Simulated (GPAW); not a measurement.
# ZnPPd5 (P4/mmm): the Zn K absorption edge

Aim: the near-edge shape at the Zn K edge of ZnPPd5 (P4/mmm), and what the core hole does to it.

Program: GPAW 26.7.0. Level of theory: X-ray absorption from dipole matrix elements to empty bands, plane-wave PAW LDA. Results are calculated unless marked as measured.

Most raw output is cut from this account.

**1. Starting point**

The structure is tetragonal, space group P4/mmm (No. 123). The conventional cell has a = 3.891 Å, b = 3.891 Å, c = 6.829 Å, α = 90.00°, β = 90.00°, γ = 90.00°. Nearest to Pd lie 4 Zn at 2.75 Å and 8 Pd at 2.79 Å. Nearest to Pd lie 2 P at 2.41 Å and 6 Pd at 2.75 to 2.79 Å and 2 Zn at 2.79 Å. Nearest to Zn lie 12 Pd at 2.75 to 2.79 Å. Nearest to P lie 8 Pd at 2.41 Å. Farther neighbours are not listed.

Coordinates:

```xyz
7
Lattice="3.8913 0.0000 0.0000 0.0000 3.8913 0.0000 0.0000 0.0000 6.8287" Properties=species:S:1:pos:R:3 pbc="T T T"
Pd    0.0000    0.0000    0.0000
Pd    1.9456    0.0000    4.8317
Pd    1.9456    0.0000    1.9970
Pd    0.0000    1.9456    4.8317
Pd    0.0000    1.9456    1.9970
Zn    1.9456    1.9456    0.0000
P     0.0000    0.0000    3.4144
```

**2. The field without a hole**

The ground state comes first: it tells whether the system has a gap, which decides how the excited electron is treated.

Input file scf.py:

```python
import numpy as np
from ase import Atoms
from ase.parallel import parprint, paropen
from gpaw import GPAW, PW, FermiDirac, Mixer, MixerDif, setup_paths
from gpaw.test import gen
setup_paths.insert(0, '.')
gen('Zn', name='nch1s', xcname='LDA', corehole=(1, 0, 0), write_xml=True)
from gpaw.mpi import world
world.barrier()

atoms = Atoms('Pd5ZnP',
    cell=[[3.89126108, 0, 0],
     [0, 3.89126108, 0],
     [0, 0, 6.82870178]],
    scaled_positions=[[0, 0, 0],
     [0.5, 0, 0.70755449],
     [0.5, 0, 0.29244551],
     [0, 0.5, 0.70755449],
     [0, 0.5, 0.29244551],
     [0.5, 0.5, 0],
     [0, 0, 0.5]],
    pbc=True)
atoms.calc = calc = GPAW(legacy_gpaw=True, mode=PW(430, force_complex_dtype=True), xc='LDA', setups={5: 'nch1s'},
    kpts={'size': (6, 6, 4), 'gamma': True}, occupations=FermiDirac(0.05),
    charge=0, mixer=Mixer(0.1, 5, 50), maxiter=150,
    convergence={'density': 0.0001, 'eigenstates': 1e-6}, txt='scf.txt')
energy = atoms.get_potential_energy() + calc.get_reference_energy()
ef = calc.get_fermi_level()
out = dict(energy=energy, fermi=ef, forces=atoms.get_forces().tolist())
parprint(f'all-electron energy {energy:.4f} eV, Fermi level {ef:.4f} eV')
ev = np.array([[calc.get_eigenvalues(k, s) for k in range(len(calc.get_ibz_k_points()))] for s in range(calc.get_number_of_spins())])
out['homo'], out['lumo'], out['counts'] = ev[ev < ef].max(), ev[ev > ef].min(), sorted(set((ev < ef).sum((0, 2)).tolist()))
out['filled'] = (ev[:, 0] < ef).sum(1).tolist()
import json
with paropen('out.json', 'w') as f:
    json.dump(out, f)
```

Launch:

```
$ OMP_NUM_THREADS=1 mpirun -n 4 gpaw python scf.py
```

Elapsed: 20 s, on 4 MPI ranks of Intel Xeon Platinum 8488C (Sapphire Rapids), shared host; peak memory 0.23 GiB; 78 s of CPU time.

The mesh shows no gap, so the system is treated as a metal and the core electron is put at the Fermi level (neutral cell).

**3. Spectrum without a core hole, Zn atom 6**

Without a hole the spectrum is the empty density of states of the right symmetry on the absorber, weighted by matrix elements. It needs only the small cell and serves as the baseline. The data set with a hole of occupation 0 only carries the core orbital.

The absorber has 4 Pd at 2.75 Å and 8 Pd at 2.79 Å (cuboctahedral, site symmetry 4/mmm).

Input file xas.py:

```python
import numpy as np
from ase import Atoms
from ase.parallel import parprint, paropen
from gpaw import GPAW, PW, FermiDirac, Mixer, MixerDif, setup_paths
from gpaw.test import gen
setup_paths.insert(0, '.')
gen('Zn', name='nch1s', xcname='LDA', corehole=(1, 0, 0), write_xml=True)
from gpaw.mpi import world
world.barrier()

atoms = Atoms('Pd5ZnP',
    cell=[[3.89126108, 0, 0],
     [0, 3.89126108, 0],
     [0, 0, 6.82870178]],
    scaled_positions=[[0, 0, 0],
     [0.5, 0, 0.70755449],
     [0.5, 0, 0.29244551],
     [0, 0.5, 0.70755449],
     [0, 0.5, 0.29244551],
     [0.5, 0.5, 0],
     [0, 0, 0.5]],
    pbc=True)
atoms.calc = calc = GPAW(legacy_gpaw=True, mode=PW(430, force_complex_dtype=True), xc='LDA', setups={5: 'nch1s'},
    kpts={'size': (9, 9, 5), 'gamma': True}, occupations=FermiDirac(0.1),
    charge=0, mixer=Mixer(0.1, 5, 50), maxiter=150,
    convergence={'density': 0.0001, 'eigenstates': 1e-6}, txt='scf.txt')
energy = atoms.get_potential_energy() + calc.get_reference_energy()
ef = calc.get_fermi_level()
out = dict(energy=energy, fermi=ef, forces=atoms.get_forces().tolist())
parprint(f'all-electron energy {energy:.4f} eV, Fermi level {ef:.4f} eV')
ev = np.array([[calc.get_eigenvalues(k, s) for k in range(len(calc.get_ibz_k_points()))] for s in range(calc.get_number_of_spins())])
out['homo'], out['lumo'], out['counts'] = ev[ev < ef].max(), ev[ev > ef].min(), sorted(set((ev < ef).sum((0, 2)).tolist()))
out['filled'] = (ev[:, 0] < ef).sum(1).tolist()

from ase.units import Ha
from gpaw.xas import dipole_matrix_elements
nb = int(calc.get_number_of_electrons() / 2) + 90
top, nb = nb, nb + 8 + nb // 12
nscf = calc.fixed_density(kpts={'size': (7, 7, 4), 'gamma': True}, nbands=nb,
    convergence={'bands': top, 'eigenstates': 5e-3}, maxiter=60, txt='nscf.txt')
cell = atoms.cell.array
ops = [cell.T @ U.T @ np.linalg.inv(cell.T) for U in nscf.wfs.kd.symmetry.op_scc]
E = np.arange(-25, 34, 0.1)
fwhm = np.interp(E, [4, 25], [1.67, 3.5])
Y, X, zero, highest = 0, 0, 1e9, 1e9
for spin in range(nscf.get_number_of_spins()):
    wfs = nscf.wfs
    mine = wfs.bd.get_slice()  # this rank's bands
    A = dipole_matrix_elements(wfs.setups[5])
    eps = np.zeros((wfs.kd.nibzkpts, nb))
    d = np.zeros((3, A.shape[1], wfs.kd.nibzkpts, nb), complex)
    for kpt in wfs.kpt_u:
        if kpt.s == spin and 5 in kpt.P_ani:
            eps[kpt.k, mine] = kpt.eps_n * Ha
            d[:, :, kpt.k, mine] = (kpt.weight * wfs.nspins / 2) ** 0.5 * np.inner(A, kpt.P_ani[5])
    world.sum(eps)
    world.sum(d)
    T = np.einsum('amkn,bmkn->abkn', d, d.conj()).real
    T = sum(np.einsum('ai,ijkn,bj->abkn', R, T, R) for R in ops) / len(ops)
    empty = eps > ef
    zero, highest = min(zero, eps[empty].min()), min(highest, eps[:, top - 1].min())
    lines = [(eps, T, empty)] if spin == 0 else lines + [(eps, T, empty)]
for eps, T, empty in lines:
    f = np.einsum('aakn->akn', T).reshape(3, -1)
    x = eps.ravel() - zero
    w = np.interp(x, E, fwhm) / 2.35482
    g = np.exp(-0.5 * ((E[:, None] - x) / w) ** 2) / (w * (2 * np.pi) ** 0.5)
    Y = Y + (f * empty.ravel()) @ g.T
    X = X + (f * ~empty.ravel()) @ g.T
out.update(E=E.round(2).tolist(), xas=Y.tolist(), xes=X.tolist(), zero=zero, valid=highest - zero, nk=len(eps), nb=nb)
for i in range(0, len(E), 10):
    parprint(f'{E[i]:7.2f}', *(f'{v:10.3e}' for v in Y[:, i]))
import json
with paropen('out.json', 'w') as f:
    json.dump(out, f)
```

Launch:

```
$ OMP_NUM_THREADS=1 mpirun -n 4 gpaw python xas.py
```

Wall time 51 s (4 MPI ranks); peak memory 0.35 GiB; 3.4 min of CPU time.

The Zn K spectrum, Zn atom 6, no core hole (energy from the lowest empty level; intensity scaled to a mean of 1 over the first 20 eV; polarised curves are means over the symmetry-equivalent atoms):

| E (eV) | isotropic | ε ⊥ c | ε ∥ c |
| --- | --- | --- | --- |
| -2.0 | 0.00 | 0.00 | 0.00 |
| -1.5 | 0.00 | 0.00 | 0.00 |
| -1.0 | 0.01 | 0.01 | 0.02 |
| -0.5 | 0.04 | 0.04 | 0.04 |
| 0.0 | 0.11 | 0.11 | 0.09 |
| 0.5 | 0.21 | 0.23 | 0.19 |
| 1.0 | 0.36 | 0.36 | 0.36 |
| 1.5 | 0.52 | 0.49 | 0.58 |
| 2.0 | 0.62 | 0.57 | 0.73 |
| 2.5 | 0.65 | 0.61 | 0.74 |
| 3.0 | 0.65 | 0.65 | 0.64 |
| 3.5 | 0.63 | 0.69 | 0.51 |
| 4.0 | 0.62 | 0.71 | 0.44 |
| 4.5 | 0.62 | 0.72 | 0.41 |
| 5.0 | 0.62 | 0.74 | 0.39 |
| 5.5 | 0.61 | 0.72 | 0.37 |
| 6.0 | 0.58 | 0.68 | 0.38 |
| 6.5 | 0.58 | 0.65 | 0.45 |
| 7.0 | 0.62 | 0.63 | 0.61 |
| 7.5 | 0.73 | 0.65 | 0.90 |
| 8.0 | 0.91 | 0.72 | 1.29 |
| 8.5 | 1.16 | 0.89 | 1.69 |
| 9.0 | 1.41 | 1.13 | 1.96 |
| 9.5 | 1.61 | 1.40 | 2.03 |
| 10.0 | 1.72 | 1.61 | 1.92 |
| 10.5 | 1.69 | 1.68 | 1.71 |
| 11.0 | 1.56 | 1.61 | 1.47 |
| 11.5 | 1.42 | 1.51 | 1.24 |
| 12.0 | 1.33 | 1.46 | 1.07 |
| 12.5 | 1.32 | 1.48 | 1.00 |
| 13.0 | 1.35 | 1.51 | 1.03 |
| 13.5 | 1.36 | 1.47 | 1.15 |
| 14.0 | 1.34 | 1.37 | 1.30 |
| 14.5 | 1.31 | 1.25 | 1.42 |
| 15.0 | 1.28 | 1.19 | 1.48 |
| 15.5 | 1.28 | 1.19 | 1.45 |
| 16.0 | 1.27 | 1.22 | 1.38 |
| 16.5 | 1.24 | 1.21 | 1.29 |
| 17.0 | 1.17 | 1.16 | 1.19 |
| 17.5 | 1.09 | 1.08 | 1.09 |
| 18.0 | 1.01 | 1.00 | 1.02 |
| 18.5 | 0.96 | 0.96 | 0.95 |
| 19.0 | 0.93 | 0.95 | 0.90 |
| 19.5 | 0.92 | 0.97 | 0.84 |
| 20.0 | 0.91 | 0.97 | 0.78 |
| 20.5 | 0.87 | 0.95 | 0.70 |
| 21.0 | 0.82 | 0.91 | 0.62 |
| 21.5 | 0.76 | 0.87 | 0.56 |
| 22.0 | 0.72 | 0.82 | 0.52 |
| 22.5 | 0.68 | 0.77 | 0.50 |
| 23.0 | 0.66 | 0.74 | 0.51 |
| 23.5 | 0.66 | 0.72 | 0.53 |
| 24.0 | 0.67 | 0.71 | 0.58 |
| 24.5 | 0.68 | 0.71 | 0.63 |
| 25.0 | 0.71 | 0.72 | 0.70 |
| 25.5 | 0.74 | 0.72 | 0.78 |
| 26.0 | 0.78 | 0.74 | 0.87 |
| 26.5 | 0.83 | 0.76 | 0.97 |
| 27.0 | 0.88 | 0.78 | 1.09 |
| 27.5 | 0.95 | 0.82 | 1.20 |
| 28.0 | 1.01 | 0.86 | 1.30 |
| 28.5 | 1.06 | 0.91 | 1.38 |
| 29.0 | 1.11 | 0.95 | 1.43 |
| 29.5 | 1.15 | 1.00 | 1.45 |
| 30.0 | 1.17 | 1.04 | 1.45 |
| 30.5 | 1.20 | 1.08 | 1.43 |
| 31.0 | 1.22 | 1.12 | 1.42 |
| 31.5 | 1.24 | 1.16 | 1.40 |
| 32.0 | 1.27 | 1.22 | 1.37 |

Main maxima below 30 eV (height): 2.6 eV (0.65), 10.2 eV (1.72) and 13.4 eV (1.37). A K edge sees empty p states on the absorber.

The same matrix elements for filled bands give the Zn K emission of Zn atom 6 (ground-state approximation; energy from the lowest empty level, largest value 1):

| E (eV) | emission |
| --- | --- |
| -24.00 | 0.00 |
| -23.25 | 0.00 |
| -22.50 | 0.00 |
| -21.75 | 0.00 |
| -21.00 | 0.00 |
| -20.25 | 0.00 |
| -19.50 | 0.00 |
| -18.75 | 0.00 |
| -18.00 | 0.00 |
| -17.25 | 0.00 |
| -16.50 | 0.00 |
| -15.75 | 0.00 |
| -15.00 | 0.00 |
| -14.25 | 0.00 |
| -13.50 | 0.00 |
| -12.75 | 0.00 |
| -12.00 | 0.00 |
| -11.25 | 0.00 |
| -10.50 | 0.00 |
| -9.75 | 0.00 |
| -9.00 | 0.00 |
| -8.25 | 0.00 |
| -7.50 | 0.02 |
| -6.75 | 0.06 |
| -6.00 | 0.10 |
| -5.25 | 0.23 |
| -4.50 | 0.58 |
| -3.75 | 0.92 |
| -3.00 | 0.98 |
| -2.25 | 0.69 |
| -1.50 | 0.38 |
| -0.75 | 0.24 |
| 0.00 | 0.14 |
| 0.75 | 0.04 |
| 1.50 | 0.00 |
| 2.25 | 0.00 |
| 3.00 | 0.00 |

Emission maxima: -3.2 eV (1.00).

**4. Supercell without a hole, the energy reference**

The photon energy needs a difference of total energies, so the cell and mesh of the coming hole run are first run without a hole.

scf.py, as its differences from that of step 2:

```diff
@@ -10,16 +10,23 @@
 
-atoms = Atoms('Pd5ZnP',
-    cell=[[3.89126108, 0, 0],
-     [0, 3.89126108, 0],
-     [0, 0, 6.82870178]],
+atoms = Atoms('Pd10Zn2P2',
+    cell=[[-3.89126108, 3.89126108, 0],
+     [-3.89126108, -3.89126108, 0],
+     [3.89126108, 0, 6.82870178]],
     scaled_positions=[[0, 0, 0],
-     [0.5, 0, 0.70755449],
-     [0.5, 0, 0.29244551],
-     [0, 0.5, 0.70755449],
-     [0, 0.5, 0.29244551],
      [0.5, 0.5, 0],
-     [0, 0, 0.5]],
+     [0.10377725, 0.10377725, 0.70755449],
+     [0.60377724, 0.60377724, 0.70755449],
+     [0.89622276, 0.89622276, 0.29244551],
+     [0.39622275, 0.39622275, 0.29244551],
+     [0.60377724, 0.10377725, 0.70755449],
+     [0.10377725, 0.60377724, 0.70755449],
+     [0.39622275, 0.89622276, 0.29244551],
+     [0.89622276, 0.39622275, 0.29244551],
+     [0, 0.5, 0],
+     [0.5, 0, 0],
+     [0.25, 0.25, 0.5],
+     [0.75, 0.75, 0.5]],
     pbc=True)
-atoms.calc = calc = GPAW(legacy_gpaw=True, mode=PW(430, force_complex_dtype=True), xc='LDA', setups={5: 'nch1s'},
-    kpts={'size': (6, 6, 4), 'gamma': True}, occupations=FermiDirac(0.05),
+atoms.calc = calc = GPAW(legacy_gpaw=True, mode=PW(430, force_complex_dtype=True), xc='LDA', setups={10: 'nch1s'},
+    kpts={'size': (5, 5, 5), 'gamma': True}, occupations=FermiDirac(0.1),
     charge=0, mixer=Mixer(0.1, 5, 50), maxiter=150,
```

Launch:

```
$ OMP_NUM_THREADS=1 mpirun -n 4 gpaw python scf.py
```

It took 2.1 min on 4 MPI ranks; peak memory 0.45 GiB; 8.3 min of CPU time.

Reference energy: -1487176.609 eV with the cores included.

**5. Spectrum with XCH, Zn atom 6**

The holes are 5.5 Å apart. In GPAW the data set carries the hole's charge, so charge=0 means a charged cell and charge=-1 a neutral one. The excited electron is kept in the cell, where it fills the lowest empty states and screens the hole. After the field has converged, empty bands are computed with the density fixed and the dipole matrix elements are summed.

xas.py, as its differences from that of step 3:

```diff
@@ -6,3 +6,3 @@
 setup_paths.insert(0, '.')
-gen('Zn', name='nch1s', xcname='LDA', corehole=(1, 0, 0), write_xml=True)
+gen('Zn', name='fch1s', xcname='LDA', corehole=(1, 0, 1), write_xml=True)
 from gpaw.mpi import world
@@ -10,17 +10,24 @@
 
-atoms = Atoms('Pd5ZnP',
-    cell=[[3.89126108, 0, 0],
-     [0, 3.89126108, 0],
-     [0, 0, 6.82870178]],
+atoms = Atoms('Pd10Zn2P2',
+    cell=[[-3.89126108, 3.89126108, 0],
+     [-3.89126108, -3.89126108, 0],
+     [3.89126108, 0, 6.82870178]],
     scaled_positions=[[0, 0, 0],
-     [0.5, 0, 0.70755449],
-     [0.5, 0, 0.29244551],
-     [0, 0.5, 0.70755449],
-     [0, 0.5, 0.29244551],
      [0.5, 0.5, 0],
-     [0, 0, 0.5]],
+     [0.10377725, 0.10377725, 0.70755449],
+     [0.60377724, 0.60377724, 0.70755449],
+     [0.89622276, 0.89622276, 0.29244551],
+     [0.39622275, 0.39622275, 0.29244551],
+     [0.60377724, 0.10377725, 0.70755449],
+     [0.10377725, 0.60377724, 0.70755449],
+     [0.39622275, 0.89622276, 0.29244551],
+     [0.89622276, 0.39622275, 0.29244551],
+     [0, 0.5, 0],
+     [0.5, 0, 0],
+     [0.25, 0.25, 0.5],
+     [0.75, 0.75, 0.5]],
     pbc=True)
-atoms.calc = calc = GPAW(legacy_gpaw=True, mode=PW(430, force_complex_dtype=True), xc='LDA', setups={5: 'nch1s'},
-    kpts={'size': (9, 9, 5), 'gamma': True}, occupations=FermiDirac(0.1),
-    charge=0, mixer=Mixer(0.1, 5, 50), maxiter=150,
+atoms.calc = calc = GPAW(legacy_gpaw=True, mode=PW(430, force_complex_dtype=True), xc='LDA', setups={10: 'fch1s'},
+    kpts={'size': (5, 5, 5), 'gamma': True}, occupations=FermiDirac(0.1),
+    charge=-1, mixer=Mixer(0.1, 5, 50), maxiter=150,
     convergence={'density': 0.0001, 'eigenstates': 1e-6}, txt='scf.txt')
@@ -36,5 +43,5 @@
 from gpaw.xas import dipole_matrix_elements
-nb = int(calc.get_number_of_electrons() / 2) + 90
+nb = int(calc.get_number_of_electrons() / 2) + 176
 top, nb = nb, nb + 8 + nb // 12
-nscf = calc.fixed_density(kpts={'size': (7, 7, 4), 'gamma': True}, nbands=nb,
+nscf = calc.fixed_density(kpts={'size': (5, 5, 5), 'gamma': True}, nbands=nb,
     convergence={'bands': top, 'eigenstates': 5e-3}, maxiter=60, txt='nscf.txt')
@@ -42,3 +49,3 @@
 ops = [cell.T @ U.T @ np.linalg.inv(cell.T) for U in nscf.wfs.kd.symmetry.op_scc]
-E = np.arange(-25, 34, 0.1)
+E = np.arange(-6, 34, 0.1)
 fwhm = np.interp(E, [4, 25], [1.67, 3.5])
@@ -48,3 +55,3 @@
     mine = wfs.bd.get_slice()  # this rank's bands
-    A = dipole_matrix_elements(wfs.setups[5])
+    A = dipole_matrix_elements(wfs.setups[10])
     eps = np.zeros((wfs.kd.nibzkpts, nb))
@@ -52,5 +59,5 @@
     for kpt in wfs.kpt_u:
-        if kpt.s == spin and 5 in kpt.P_ani:
+        if kpt.s == spin and 10 in kpt.P_ani:
             eps[kpt.k, mine] = kpt.eps_n * Ha
-            d[:, :, kpt.k, mine] = (kpt.weight * wfs.nspins / 2) ** 0.5 * np.inner(A, kpt.P_ani[5])
+            d[:, :, kpt.k, mine] = (kpt.weight * wfs.nspins / 2) ** 0.5 * np.inner(A, kpt.P_ani[10])
     world.sum(eps)
```

Launch:

```
$ OMP_NUM_THREADS=1 mpirun -n 4 gpaw python xas.py
```

Wall time 5.2 min (4 MPI ranks); peak memory 0.75 GiB.

The Zn K spectrum, Zn atom 6, excited-electron core hole (neutral cell) (energy from the lowest empty level; intensity scaled to a mean of 1 over the first 20 eV; polarised curves are means over the symmetry-equivalent atoms):

| E (eV) | isotropic | ε ⊥ c | ε ∥ c |
| --- | --- | --- | --- |
| -2.00 | 0.00 | 0.00 | 0.00 |
| -1.25 | 0.01 | 0.01 | 0.01 |
| -0.50 | 0.07 | 0.08 | 0.05 |
| 0.25 | 0.29 | 0.31 | 0.26 |
| 1.00 | 0.65 | 0.63 | 0.68 |
| 1.75 | 0.82 | 0.76 | 0.95 |
| 2.50 | 0.81 | 0.81 | 0.82 |
| 3.25 | 0.77 | 0.87 | 0.58 |
| 4.00 | 0.76 | 0.90 | 0.48 |
| 4.75 | 0.77 | 0.90 | 0.51 |
| 5.50 | 0.76 | 0.85 | 0.57 |
| 6.25 | 0.79 | 0.77 | 0.82 |
| 7.00 | 0.99 | 0.77 | 1.41 |
| 7.75 | 1.43 | 1.08 | 2.13 |
| 8.50 | 1.81 | 1.55 | 2.34 |
| 9.25 | 1.84 | 1.80 | 1.91 |
| 10.00 | 1.57 | 1.67 | 1.36 |
| 10.75 | 1.29 | 1.42 | 1.01 |
| 11.50 | 1.13 | 1.28 | 0.84 |
| 12.25 | 1.10 | 1.22 | 0.85 |
| 13.00 | 1.11 | 1.17 | 1.00 |
| 13.75 | 1.11 | 1.08 | 1.17 |
| 14.50 | 1.08 | 1.02 | 1.21 |
| 15.25 | 1.02 | 0.96 | 1.13 |
| 16.00 | 0.93 | 0.90 | 0.99 |
| 16.75 | 0.84 | 0.84 | 0.86 |
| 17.50 | 0.79 | 0.80 | 0.76 |
| 18.25 | 0.76 | 0.78 | 0.71 |
| 19.00 | 0.74 | 0.78 | 0.66 |
| 19.75 | 0.72 | 0.78 | 0.60 |
| 20.50 | 0.68 | 0.76 | 0.52 |
| 21.25 | 0.63 | 0.72 | 0.46 |
| 22.00 | 0.60 | 0.67 | 0.45 |
| 22.75 | 0.59 | 0.64 | 0.50 |
| 23.50 | 0.61 | 0.63 | 0.58 |
| 24.25 | 0.65 | 0.64 | 0.68 |
| 25.00 | 0.71 | 0.66 | 0.82 |
| 25.75 | 0.79 | 0.70 | 0.98 |
| 26.50 | 0.89 | 0.76 | 1.15 |
| 27.25 | 0.99 | 0.84 | 1.29 |
| 28.00 | 1.06 | 0.91 | 1.35 |
| 28.75 | 1.10 | 0.98 | 1.35 |
| 29.50 | 1.12 | 1.04 | 1.29 |
| 30.25 | 1.14 | 1.09 | 1.24 |
| 31.00 | 1.16 | 1.15 | 1.18 |
| 31.75 | 1.18 | 1.21 | 1.13 |

Main maxima below 30 eV (height): 2.0 eV (0.83) and 9.0 eV (1.88). 

The total-energy difference is 9671.12 eV. One term is added: -30.82 eV, since the hole is spin-paired here and a spin-polarised one costs that much less in the free atom (computed apart). The photon energy is then 9640.30 eV. The tabulated edge of the element is 9659 eV. The functional leaves an error in such absolute values: in the free atom LDA prices this hole 19.1 eV below PBE (computed apart), and PBE is itself good to a few eV.

**6. Spectrum with FCH, Zn atom 6**

The holes are 5.5 Å apart. In GPAW the data set carries the hole's charge, so charge=0 means a charged cell and charge=-1 a neutral one. The excited electron is left out and a uniform background balances the charge. After the field has converged, empty bands are computed with the density fixed and the dipole matrix elements are summed.

Changed against the first core-hole run: core hole to FCH.

xas.py, as its differences from that of step 5:

```diff
@@ -31,3 +31,3 @@
     kpts={'size': (5, 5, 5), 'gamma': True}, occupations=FermiDirac(0.1),
-    charge=-1, mixer=Mixer(0.1, 5, 50), maxiter=150,
+    charge=0, mixer=Mixer(0.1, 5, 50), maxiter=150,
     convergence={'density': 0.0001, 'eigenstates': 1e-6}, txt='scf.txt')
```

Elapsed: 5.2 min, on 4 MPI ranks; peak memory 0.75 GiB.

| E (eV) | first run | this run |
| --- | --- | --- |
| -2.0 | 0.00 | 0.00 |
| -1.0 | 0.02 | 0.02 |
| 0.0 | 0.20 | 0.16 |
| 1.0 | 0.65 | 0.56 |
| 2.0 | 0.83 | 0.83 |
| 3.0 | 0.78 | 0.80 |
| 4.0 | 0.76 | 0.76 |
| 5.0 | 0.77 | 0.77 |
| 6.0 | 0.77 | 0.76 |
| 7.0 | 0.99 | 0.89 |
| 8.0 | 1.58 | 1.42 |
| 9.0 | 1.88 | 1.87 |
| 10.0 | 1.57 | 1.68 |
| 11.0 | 1.22 | 1.30 |
| 12.0 | 1.10 | 1.12 |
| 13.0 | 1.11 | 1.11 |
| 14.0 | 1.10 | 1.12 |
| 15.0 | 1.04 | 1.07 |
| 16.0 | 0.93 | 0.97 |
| 17.0 | 0.82 | 0.85 |
| 18.0 | 0.77 | 0.78 |
| 19.0 | 0.74 | 0.75 |
| 20.0 | 0.71 | 0.72 |
| 21.0 | 0.65 | 0.67 |
| 22.0 | 0.60 | 0.61 |
| 23.0 | 0.60 | 0.59 |
| 24.0 | 0.64 | 0.62 |
| 25.0 | 0.71 | 0.69 |
| 26.0 | 0.83 | 0.80 |
| 27.0 | 0.96 | 0.93 |
| 28.0 | 1.06 | 1.04 |
| 29.0 | 1.11 | 1.11 |
| 30.0 | 1.13 | 1.13 |
| 31.0 | 1.16 | 1.16 |
| 32.0 | 1.19 | 1.19 |

The scaled spectrum changes by 5 % r.m.s. The highest intensity below 24 eV goes from 9.0 eV (1.88) to 9.2 eV (1.88).

The photon energy of the zero moves by -0.06 eV.

[end of part 1 of 2]

[Logs are printed without paths, hosts, clocks, repeated set-up lines and the standing remarks that a program may print on its own settings, such as how far it seeks lower states.]

[Hosts, paths, dates, database ids (printed as entryN), source tags and the programs' standing remarks are cut or masked in the printed files.]

[Lists of maxima count a maximum above −3 eV only where it reaches 4 % of the highest in the window and stands out from its surroundings by 2 % of it (1.5 % where it reaches 55 %); shoulders and weaker maxima are passed over, and of the rest the first, up to two pre-edge ones and the few strongest are named.]
